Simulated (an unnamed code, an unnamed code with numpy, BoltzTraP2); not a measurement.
# CdF2 (invented, CdI2 type): Seebeck coefficient, 900 K against p-type doping, fitted and tested on a withheld row

System: CdF2 (invented, CdI2 type), 1 Cd and 2 F in the cell, space group P-3m1. Cell as run: a = 3.541, b = 3.541, c = 4.253 Å, angles 90.0, 90.0, 120.0°, 3 atoms. From the study “CdF2 (invented, CdI2 type): band edges, effective masses and transport”.

Method: DFT PBE+D3(BJ)-ATM, scalar-relativistic, plane waves, PAW (unnamed code). Settings shared by all rows: cutoff 420 eV. Semilocal functionals usually give gaps that are too small, and light masses that are too light along with them. Spin–orbit coupling is left out, which can shift and split bands of the heavier elements. The structure was built on a prototype and is not known to exist; its stability against other structures was not tested.

Boltzmann transport in rigid bands with a constant relaxation time, without phonon drag. Mean of the diagonal.

Results; the value marked ? is withheld:

| p-type doping (cm⁻³) | Seebeck coefficient, 900 K (μV/K) |
| --- | --- |
| 1.000e17 | 1159.6 |
| 1.000e18 | 961.2 |
| 3.000e18 | ? |
| 1.000e19 | 762.8 |
| 3.000e19 | 668.1 |
| 1.000e20 | 564.4 |
| 3.000e20 | 469.7 |
| 1.000e21 | 366.0 |

Q: Choose a law, fit it, and give the withheld Seebeck coefficient, 900 K (p-type doping = 3.000e18 cm⁻³).

**Law.** For a non-degenerate semiconductor the Seebeck coefficient moves by (k/e) ln 10 = 198 μV/K for each decade of carriers, a straight line in log10 n. Only rows with |S| over 200 μV/K (a picked bound, near the onset of degeneracy) and past any maximum of |S| are used. In symbols, S = c0 + c1 log10 n, with Seebeck coefficient, 900 K in μV/K.

**Fit.** Least squares on 7 rows: the means are 19.2791 for log10 n and 707.4 for the value; the sums about the means are Sxx = 11.8636 and Sxy = -2353.83. So c1 = Sxy/Sxx = -198.407 and c0 = 707.4 − c1 × 19.2791 = 4532.53.

| p-type doping (cm⁻³) | log10 n | computed | fit | computed − fit |
| --- | --- | --- | --- | --- |
| 1.000e17 | 17 | 1159.6 | 1159.61 | -0.01 |
| 1.000e18 | 18 | 961.2 | 961.20 | 0.00 |
| 1.000e19 | 19 | 762.8 | 762.80 | 0.00 |
| 3.000e19 | 19.477 | 668.1 | 668.16 | -0.06 |
| 1.000e20 | 20 | 564.4 | 564.39 | 0.01 |
| 3.000e20 | 20.477 | 469.7 | 469.75 | -0.05 |
| 1.000e21 | 21 | 366.0 | 365.98 | 0.02 |

The slope is -198 μV/K a decade, 100 % of the non-degenerate 198.

**Prediction.** At p-type doping = 3.000e18 cm⁻³, log10 n = 18.477, so the law predicts 866.56 μV/K. The computed value is 866.5 μV/K, within one unit of its last digit of the prediction. The row lies between fitted rows, so this is an interpolation. The miss is of the size of the rounding of the printed values.

Measured cost of this study's runs, whether or not they are used above (unnamed code, PBE+D3, CdF2, 3 atoms, cutoff 420 eV), all on 2 threads of Arm Neoverse V2, shared host:

| run | k-mesh | dense mesh | runs | wall time |
| --- | --- | --- | --- | --- |
| SCF | 6×6×4 | – | 1 | 0.77 s |
| cell relaxation | 9×9×4 | – | 1 | 14 s |
| cell relaxation | 9×9×6 | – | 2 | 9.8 to 10 s each |
| SCF, dense-mesh levels and bands, from a saved state | 9×9×6 | 18×18×12 | 1 | 8.6 s |
| SCF and states at listed k-points, from a saved state | 9×9×6 | – | 1 | 4.3 s |

[Hosts, paths, dates, database ids (printed as entryN), source tags and the programs' standing remarks are cut or masked in the printed files.]
